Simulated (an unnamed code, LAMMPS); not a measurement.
## Liquid Al at 1300 K (112 atoms): cost and accuracy of settings

Aim: see how far forces, energy and pressure of liquid Al at 1300 K (112 atoms) move when the settings change, and what each change costs. A setting counts as converged where the r.m.s. difference of forces stays under 1 % of the r.m.s. force.

Method: Kohn-Sham DFT, PBE, PAW (set soft_2), plane waves, in the unnamed code.

**1. Starting point**

The cell holds 112 atoms: 112 Al. Its edges and angles: a = 12.948 Å, b = 12.948 Å, c = 12.948 Å, α = 90.0°, β = 90.0°, γ = 90.0°. 112 atoms (112 Al) placed at random at 2.39 g/cm³, melted at 1500 K for 10 ps at fixed volume with the Finnis-Sinclair Al potential (Mendelev, file Al_mm.eam.fs of the LAMMPS distribution). Snapshot at the end of a hold of 10 ps at 1300 K and zero pressure.

Before any run, some limits are plain. The network of bonds at the start is that of the classical potential that made the cell, and needn't be the one that DFT or experiment would give.

**2. Making the structure**

A classical potential supplies the starting structure, since it reaches far longer times than DFT.

This step: classical MD, Finnis-Sinclair Al potential (Mendelev, file Al_mm.eam.fs of the LAMMPS distribution) (LAMMPS 22 Jul 2025 - Update 4).

Input file in.lmp:

```
# melt-quench of Al112
units metal
atom_style atomic
boundary p p p
region box block 0 12.8085 0 12.8085 0 12.8085
create_box 1 box
mass 1 26.9815   # Al
create_atoms 1 random 112 193695 NULL overlap 1.91 maxtry 2000
pair_style eam/fs
pair_coeff * * Al_mm.eam.fs Al
neigh_modify delay 0 every 1 check yes
thermo_style custom step time temp pe press density
thermo_modify norm yes
timestep 0.002
thermo 100
min_style cg
minimize 1e-4 1e-4 200 2000
reset_timestep 0
velocity all create 1500 193696 mom yes dist gaussian
fix lim all nve/limit 0.05
fix lan all langevin 1500 1500 0.2 193697 zero yes
thermo 500
run 1000 post no
unfix lim
unfix lan
thermo 833
fix md all nvt temp 1500 1500 0.2
run 5000 post no
unfix md
thermo 833
fix md all npt temp 1500 1300 0.2 iso 0 0 2
run 2500 post no
unfix md
compute msd all msd com yes
thermo 1250
fix md all npt temp 1300 1300 0.2 iso 0 0 2
run 5000 post no
print "== T1300: mean square displacement over the hold $(c_msd[4]:%.2f) A^2"
unfix md
uncompute msd
write_dump all custom T1300.dump id type xs ys zs modify sort id
```

On the command line:

```bash
$ lmp -in in.lmp -log none -nocite
```

Numbers of over 12 decimals in the logs are rounded to 6 here.

Log:

```text
LAMMPS (22 Jul 2025 - Update 4)
Created orthogonal box = (0 0 0) to (12.8085 12.8085 12.8085)
Created 112 atoms
   Step          Time           Temp          PotEng         Press         Density
         0   0              0             -2.2171997      232744.49      2.3880257
        63   0.126          0             -3.2809412     -38450.217      2.3880257
Minimization stats:
  Stopping criterion = energy tolerance
  Energy initial, next-to-last, final =
     -2.21719965720769  -3.28064241303635  -3.28094117152306
  Force two-norm initial, final = 62.02026 0.3723685
  Iterations, force evaluations = 63 76
   Step          Time           Temp          PotEng         Press         Density
         0   0              1500          -3.2809412     -27510.574      2.3880257
       500   1              1503.8779     -3.1084179      11000.05       2.3880257
      1000   2              1404.0014     -3.0860792      19000.472      2.3880257
   Step          Time           Temp          PotEng         Press         Density
      1000   2              1404.0014     -3.0860792      19000.472      2.3880257
      1666   3.332          1559.4587     -3.0913843      16982.955      2.3880257
      2499   4.998          1631.7367     -3.0819549      23261.612      2.3880257
      3332   6.664          1553.6667     -3.0840785      16968.026      2.3880257
      4165   8.33           1567.7401     -3.0398376      29772.147      2.3880257
      4998   9.996          1274.8242     -3.0772183      18850.443      2.3880257
      5831   11.662         1571.7957     -3.0649959      23150.599      2.3880257
[... 1 line left out ...]
   Step          Time           Temp          PotEng         Press         Density
[... 5 lines left out ...]
   Step          Time           Temp          PotEng         Press         Density
[... 2 lines left out ...]
     10000   20             1123.1779     -3.0539552     -4305.9102      2.2436788
     11250   22.5           1395.0236     -3.0904253     -1262.2417      2.3060705
     12500   25             1436.8378     -3.10501       -4733.5641      2.3223411
     13500   27             1349.1297     -3.0742548     -2605.706       2.3117565
== T1300: mean square displacement over the hold 74.90 A^2
```

**3. Plane-wave single point**

This run is the reference for what follows, at a cutoff of 420 eV.

Input file input.yaml:

```yaml
crystal:
  lattice:
    - [12.94784, 0.0, 0.0]
    - [0.0, 12.94784, 0.0]
    - [0.0, 0.0, 12.94784]
  atoms:
    - { symbol: Al, position: [0.63119, 0.95926, 0.25281] }
    - { symbol: Al, position: [0.97296, 0.43138, 0.98232] }
    - { symbol: Al, position: [0.76112, 0.43396, 0.59565] }
    - { symbol: Al, position: [0.44482, 0.21367, 0.45462] }
    - { symbol: Al, position: [0.49218, 0.54066, 0.88666] }
    - { symbol: Al, position: [0.04201, 0.08342, 0.11203] }
    - { symbol: Al, position: [0.81214, 0.56424, 0.44168] }
    - { symbol: Al, position: [0.92261, 0.87215, 0.16459] }
    - { symbol: Al, position: [0.91314, 0.08137, 0.74962] }
    - { symbol: Al, position: [0.87824, 0.07943, 0.5485] }
    - { symbol: Al, position: [0.47287, 0.26249, 0.65571] }
    - { symbol: Al, position: [0.96015, 0.74352, 0.81871] }
    - { symbol: Al, position: [0.5148, 0.07786, 0.64426] }
    - { symbol: Al, position: [0.35925, 0.01949, 0.44284] }
    - { symbol: Al, position: [0.69652, 0.40361, 0.86278] }
    - { symbol: Al, position: [0.24229, 0.588, 0.7691] }
    - { symbol: Al, position: [0.51535, 0.3068, 0.91996] }
    - { symbol: Al, position: [0.73263, 0.00567, 0.853] }
    - { symbol: Al, position: [0.32182, 0.61118, 0.37136] }
    - { symbol: Al, position: [0.91965, 0.06422, 0.28809] }
    - { symbol: Al, position: [0.33384, 0.93821, 0.8663] }
    - { symbol: Al, position: [0.7572, 0.79114, 0.77765] }
    - { symbol: Al, position: [0.98782, 0.48053, 0.50532] }
    - { symbol: Al, position: [0.22375, 0.15718, 0.94237] }
    - { symbol: Al, position: [0.45825, 0.81435, 0.33584] }
    - { symbol: Al, position: [0.16549, 0.01804, 0.29501] }
    - { symbol: Al, position: [0.89819, 0.28117, 0.67589] }
    - { symbol: Al, position: [0.85526, 0.75132, 0.51998] }
    - { symbol: Al, position: [0.71706, 0.19132, 0.98609] }
    - { symbol: Al, position: [0.68261, 0.72455, 0.61613] }
    - { symbol: Al, position: [0.41957, 0.4932, 0.11657] }
    - { symbol: Al, position: [0.34671, 0.99448, 0.65809] }
    - { symbol: Al, position: [0.66664, 0.13734, 0.30957] }
    - { symbol: Al, position: [0.77256, 0.41614, 0.33543] }
    - { symbol: Al, position: [0.19445, 0.38068, 0.66304] }
    - { symbol: Al, position: [0.97255, 0.62125, 0.2791] }
    - { symbol: Al, position: [0.55404, 0.54157, 0.38829] }
    - { symbol: Al, position: [0.99852, 0.90941, 0.42548] }
    - { symbol: Al, position: [0.97995, 0.39764, 0.29912] }
    - { symbol: Al, position: [0.63721, 0.63581, 0.04316] }
    - { symbol: Al, position: [0.26235, 0.82047, 0.15503] }
    - { symbol: Al, position: [0.555, 0.65905, 0.2197] }
    - { symbol: Al, position: [0.61976, 0.18281, 0.12178] }
    - { symbol: Al, position: [0.45096, 0.05212, 0.25976] }
    - { symbol: Al, position: [0.86727, 0.4355, 0.14294] }
    - { symbol: Al, position: [0.59051, 0.42429, 0.69414] }
    - { symbol: Al, position: [0.37675, 0.07868, 0.9977] }
    - { symbol: Al, position: [0.1773, 0.35086, 0.39034] }
    - { symbol: Al, position: [0.12454, 0.56438, 0.37525] }
    - { symbol: Al, position: [0.43882, 0.48474, 0.60565] }
    - { symbol: Al, position: [0.12049, 0.11577, 0.65324] }
    - { symbol: Al, position: [0.70754, 0.13659, 0.71588] }
    - { symbol: Al, position: [0.26099, 0.75602, 0.90854] }
    - { symbol: Al, position: [0.49612, 0.30453, 0.1996] }
    - { symbol: Al, position: [0.78891, 0.82741, 0.96787] }
    - { symbol: Al, position: [0.21305, 0.56852, 0.53993] }
    - { symbol: Al, position: [0.30144, 0.19491, 0.26559] }
    - { symbol: Al, position: [0.90647, 0.6786, 0.07208] }
    - { symbol: Al, position: [0.776, 0.03372, 0.13942] }
    - { symbol: Al, position: [0.68111, 0.81781, 0.11976] }
    - { symbol: Al, position: [0.52622, 0.88162, 0.57971] }
    - { symbol: Al, position: [0.36143, 0.40717, 0.81176] }
    - { symbol: Al, position: [0.59044, 0.00881, 0.46321] }
    - { symbol: Al, position: [0.03943, 0.21868, 0.23153] }
    - { symbol: Al, position: [0.44718, 0.67471, 0.72543] }
    - { symbol: Al, position: [0.92588, 0.28457, 0.92035] }
    - { symbol: Al, position: [0.09776, 0.23506, 0.81481] }
    - { symbol: Al, position: [0.33576, 0.30871, 0.04138] }
    - { symbol: Al, position: [0.10565, 0.74861, 0.02515] }
    - { symbol: Al, position: [0.16364, 0.94192, 0.54923] }
    - { symbol: Al, position: [0.19502, 0.93621, 0.00287] }
    - { symbol: Al, position: [0.25892, 0.44139, 0.23854] }
    - { symbol: Al, position: [0.83096, 0.21457, 0.1805] }
    - { symbol: Al, position: [0.17354, 0.41416, 0.91712] }
    - { symbol: Al, position: [0.10497, 0.79566, 0.26549] }
    - { symbol: Al, position: [0.79122, 0.54051, 0.94182] }
    - { symbol: Al, position: [0.47788, 0.68597, 0.50468] }
    - { symbol: Al, position: [0.986, 0.92411, 0.97325] }
    [... 28 atom lines left out ...]
    - { symbol: Al, position: [0.67347, 0.24535, 0.54146] }
    - { symbol: Al, position: [0.10082, 0.54702, 0.10494] }
    - { symbol: Al, position: [0.65372, 0.3855, 0.04182] }
    - { symbol: Al, position: [0.91041, 0.26205, 0.43746] }
    - { symbol: Al, position: [0.04374, 0.69783, 0.51074] }
    - { symbol: Al, position: [0.54731, 0.11815, 0.86467] }
kpoints:
  mp_grid: { grid: [2, 2, 2] }
hamiltonian:
  xc: pbe
scf:
  occupations: { method: fermi_dirac, width: 0.1 }
output:
  forces: true
  stress: true
  populations: true
  dos:
    method: { smearing: { sigma: 0.1 } }
    de: 0.1
    projected: { site_lists: { Al: [Al] } }
  eigenvalues: true
  write_density: true
  write_potential: true
  volumetric_format: npy
  elf: true
```

On the command line:

```bash
$ dft run input.yaml --threads 4 --pin off --max-ram 8192MiB --backend cpu --events-out ev --progress --plain --runs-dir out
```

Log:

```text
Engine: dft, x86_64-unknown-linux-gnu
Pseudopotentials: kind: paw
Pseudopotential: Al, paw, valence charge 3, recommended cutoff 420 eV (normal), Al.paw
Functional definition: PBE
  parameter kappa = 0.804
  parameter beta = 0.066725
  exchange = pbe_x(kappa = kappa, mu = beta*pi^2/3)
  correlation = pbe_c(beta = beta)
Crystal: 112 atoms, lattice volume = 2170.661 Å³
Basis set: ecut = 420 eV, 42499 PW (Γ), exchange–correlation on 180×180×180 points (8 copies of the dense FFT grid, shifted against one another)
Bands: 280, of which v1, the nominal top of the filled ones, is band 168 counted from 1 (167 counted from 0)
Symmetry: 1 space group operations
Space group: P1 (ITA 1), of the structure as read, at distance tolerance 1.3e-4 Å
k-points: 8
Non-local potential: Al, projectors of the file, l = 0: 2, l = 1: 2, l = 2: 1
PAW form: soft (Blöchl's): semilocal exchange-correlation on the pseudo side does not see the compensation charge
PAW one-centre angular grid: Al, 110 points (default); XC on 64 Gauss nodes
Initial density: superposition of atomic densities (neutral atoms: chi_scale 0, normalization atom), corrected by the library's trained network
Initial wavefunctions: pseudopotential atomic-orbital guess
Functional: x = pbe(κ = 0.804, μ = 0.219515), c = pbe(β = 0.066725)
SCF iter   1: F=—  HF=-60161.677900 eV  |F-HF|=—  |Δ(HF+E_count)|=         —  Δρ=1.63e-3  dr2=2.85e-1  ethr=1.77e-3  ⟨swp⟩=6.9  Hψ=11938  notcnv=0  defer=121
preconditioner: auto → Kerker (q_TF=auto, 1.999 Å⁻¹)  [metal: Δε(μ)=0.004 eV  Ē_g=6.111 eV  σ=0.100 eV  W_gap=0.01  n_scr=256 (ndim 8)  ℏωp=14.6 eV  f_vac=0.000  D(μ)=45.31/eV (n_scr^D=256)]
SCF iter   2: F=—  HF=-60161.673444 eV  |F-HF|=—  |Δ(HF+E_count)|=   4.46e-3  Δρ=9.69e-4  dr2=7.21e-2  ethr=8.47e-5  ⟨swp⟩=1.0  Hψ=2576  notcnv=0  defer=122
SCF iter   3: F=—  HF=-60161.668180 eV  |F-HF|=—  |Δ(HF+E_count)|=   5.26e-3  Δρ=1.67e-4  dr2=1.61e-3  ethr=2.15e-5  ⟨swp⟩=2.0  Hψ=2838  notcnv=0  defer=122
SCF iter   4: F=—  HF=-60161.668056 eV  |F-HF|=—  |Δ(HF+E_count)|=   1.24e-4  Δρ=5.04e-5  dr2=1.16e-4  ethr=4.79e-7  ⟨swp⟩=2.5  Hψ=3167  notcnv=0  defer=122
SCF iter   5: F=—  HF=-60161.668051 eV  |F-HF|=—  |Δ(HF+E_count)|=   5.38e-6  Δρ=1.20e-5  dr2=8.33e-6  ethr=3.46e-8  ⟨swp⟩=2.0  Hψ=3404  notcnv=0  defer=122
SCF iter   6: F=—  HF=-60161.668156 eV  |F-HF|=—  |Δ(HF+E_count)|=   1.06e-4  Δρ=4.38e-6  dr2=8.07e-7  ethr=2.48e-9  ⟨swp⟩=2.0  Hψ=3446  notcnv=0  defer=122
SCF iter   7: F=-60161.668156 eV  HF=-60161.668156 eV  |F-HF|=1.21e-8  |Δ(HF+E_count)|=   6.15e-8  Δρ=8.77e-7  dr2=4.34e-8  ethr=2.98e-11  ⟨swp⟩=19.1  Hψ=15706  notcnv=0
SCF 1 converged in 7 iterations: F = -60161.668156 eV  dr2 = 4.34e-8
  greatest PAW one-centre occupation: 0.508 electrons in one spin orbital (limit 2), on the Al atom at site 65 (counted from 0), in its partial waves of l = 0
SCF converged after 7 iterations
Free energy (F): -60161.668156 eV
Harris-Foulkes:  -60161.668156 eV  (|F-HF|=1.21e-8)
Internal energy: -60160.157173 eV  (E = F + TS)
E sigma→0 (E₀):  -60160.912665 eV
Entropy (-TS):   -1.510983 eV (-13.491 meV/atom)
Fermi energy:    6.181213 eV
--- Per-component energies (eV) ---
  E_band       = 714.896173
  E_kinetic    = 2419.765013
  E_local      = 269.310600  (includes V_loc(G=0)·N_el)
  E_nonlocal   = 1209.741698
  E_hartree    = 188.892692
  E_xc         = -4377.299841
  E_vxc        = -3144.009119  (∫ρ·V_xc dr)
  E_paw        = -52349.106990  (= ΣΔE_a)
  E_vpaw       = -417.698893  (= ΣTr[D̂ρ^β])
  E_aug_tail   = -0.000234  (compensation charges beyond the density's cutoff)
  E_ewald      = -7521.460112
  E_smearing   = -1.510983  (= −TS)
  E_closure    = -0.000000  (closes the sum)
  Σ components = -60161.668156   (vs F -60161.668156, Δ=0.00e0)
--- Forces (eV/Å), atoms counted from 1 ---
  atom   1  Al    -0.57869070    -1.53432515     0.45613924
  atom   2  Al     1.53283109     3.70984376     0.95663656
  atom   3  Al     0.72610015     0.10979501    -0.19462446
  atom   4  Al     1.42178826     0.06481587    -1.00933481
  atom   5  Al     0.06099743     0.19959949     0.65566340
  atom   6  Al     0.53781391    -1.84113394    -1.48941886
  atom   7  Al    -0.12990497     1.54007922     0.43469261
  atom   8  Al     1.62986569     2.06169974    -1.66664100
  atom   9  Al     0.38425491    -0.11401918     0.23544467
  atom  10  Al     0.19147333     0.49839514     0.16911644
  atom  11  Al    -0.20659555     1.22985504     0.32267046
  atom  12  Al    -0.48629081     1.10702982     0.22933173
  atom  13  Al     1.24258411    -0.11976565     0.06169191
  atom  14  Al    -0.19860533    -0.46686955     0.02154054
[...]
atom 111  Al    -0.60933419     0.65789267    -2.52038326
  atom 112  Al    -0.12902850    -0.59854919    -0.22914141
  max |Σ_I F_I| component: 2.02e-5 eV/Å
--- Stress (GPa, compression-positive) ---
        1.499512       0.489311      -0.289864
        0.489311       0.986786      -0.344072
       -0.289864      -0.344072       2.243109
  P = ⅓ Tr σ = 1.5765 GPa (15.765 kbar)
--- Band table (eV; the first three rows and the last of 8) ---
  k-point 0: bands = ["-4.1262", "-3.4850", "-3.4475", "-3.2314", [... 264 levels ...], "10.1146", "10.1332", "10.1669", "10.1890", "10.2209", "10.2426", "10.2843", "10.2918", "10.3408", "10.3677", "10.3785", "10.4083"]
[...]
--- Löwdin populations: 112 sites ---
  site symbol       q [e]
     0     Al      2.9896
     1     Al      3.1521
     2     Al      2.9485
[...]
111     Al      2.9828
  spilling = 0.012327 (of n_electrons = 336.000000)
```

Run time: 2.3 min. Hardware: 4 threads of Intel Xeon Platinum 8488C (Sapphire Rapids), shared host; peak memory 5.6 GiB.

The program notes that it cut back its work space to fit the memory limit.

The run gave:

```
free energy                             : -60161.6682 eV
free energy per atom                    : -537.1578 eV/atom
SCF cycles                              : 7
pressure                                : 1.576 GPa
r.m.s. force component                  : 1.02 eV/Å
longest force                           : 5.957 eV/Å
Fermi energy                            : 6.181 eV
levels partly filled by over 2 per cent : 145
spilling of the projection              : 0.01233
```

The r.m.s. force component of 1.0 eV/Å and the pressure of 1.6 GPa set the scale for the differences below.

**4. Cutoff 500 eV**

The basis is enlarged, to see how much basis error the reference still holds. It goes from 420 to 500 eV.

input.yaml, the sections that differ from step 3:

```yaml
output:
  forces: true
  stress: true
  populations: intrinsic
  dos:
    method: { smearing: { sigma: 0.1 } }
    de: 0.1
    projected: { site_lists: { Al: [Al] } }
  eigenvalues: true
basis:
  ecutwfc: "500 eV"
# crystal, kpoints, hamiltonian, scf: as in step 3
```

Log:

```text
[...]
Crystal: 112 atoms, lattice volume = 2170.661 Å³
Basis set: ecut = 500 eV, 55179 PW (Γ), exchange–correlation on 192×192×192 points (8 copies of the dense FFT grid, shifted against one another)
Bands: 280, of which v1, the nominal top of the filled ones, is band 168 counted from 1 (167 counted from 0)
Symmetry: 1 space group operations
[...]
k-points: 8
[...]
SCF iter   1: F=—  HF=-60161.723051 eV  |F-HF|=—  |Δ(HF+E_count)|=         —  Δρ=1.63e-3  dr2=2.85e-1  ethr=1.77e-3  ⟨swp⟩=7.0  Hψ=12058  notcnv=0  defer=122
[...]
SCF iter   6: F=—  HF=-60161.714007 eV  |F-HF|=—  |Δ(HF+E_count)|=   2.28e-4  Δρ=3.66e-6  dr2=6.79e-7  ethr=2.48e-9  ⟨swp⟩=2.0  Hψ=3431  notcnv=0  defer=122
SCF iter   7: F=-60161.714008 eV  HF=-60161.714008 eV  |F-HF|=9.23e-9  |Δ(HF+E_count)|=   6.91e-8  Δρ=7.89e-7  dr2=3.61e-8  ethr=2.98e-11  ⟨swp⟩=15.0  Hψ=10548  notcnv=0
SCF 1 converged in 7 iterations: F = -60161.714008 eV  dr2 = 3.61e-8
[...]
SCF converged after 7 iterations
Free energy (F): -60161.714008 eV
[...]
Internal energy: -60160.202993 eV  (E = F + TS)
E sigma→0 (E₀):  -60160.958500 eV
Entropy (-TS):   -1.511015 eV (-13.491 meV/atom)
Fermi energy:    6.181160 eV
[...]
Σ components = -60161.714008   (vs F -60161.714008, Δ=0.00e0)
--- Forces (eV/Å), atoms counted from 1 ---
  atom   1  Al    -0.57878622    -1.53425867     0.45632974
  atom   2  Al     1.53285295     3.70984116     0.95658884
  atom   3  Al     0.72627629     0.10963610    -0.19457305
  atom   4  Al     1.42156094     0.06502186    -1.00945868
[...]
atom 112  Al    -0.12875632    -0.59872567    -0.22916403
  max |Σ_I F_I| component: 9.92e-6 eV/Å
--- Stress (GPa, compression-positive) ---
        1.498309       0.489269      -0.289906
        0.489269       0.985565      -0.343994
       -0.289906      -0.343994       2.242270
  P = ⅓ Tr σ = 1.5754 GPa (15.754 kbar)
--- Band table (eV; the first three rows and the last of 8) ---
[...]
--- intrinsic populations: 112 sites ---
  site symbol       q [e]
     0     Al      3.0264
     1     Al      3.1918
     2     Al      2.9815
[...]
111     Al      3.0217
  spilling = 0.000000 (of n_electrons = 336.000000)
```

It took 3.1 min on 4 threads; peak memory 6.9 GiB.

Forces differ from the reference by 0.15 meV/Å r.m.s., 0.015 % of their size, well within a tolerance of 1 %; the energy by -0.41 meV/atom.

(Part 1 of 3 ends here.)

[Logs are printed without paths, hosts, clocks, repeated set-up lines and the standing remarks that a program may print on its own settings, such as how far it seeks lower states.]

[Hosts, paths, dates, database ids (printed as entryN), source tags and the programs' standing remarks are cut or masked in the printed files.]
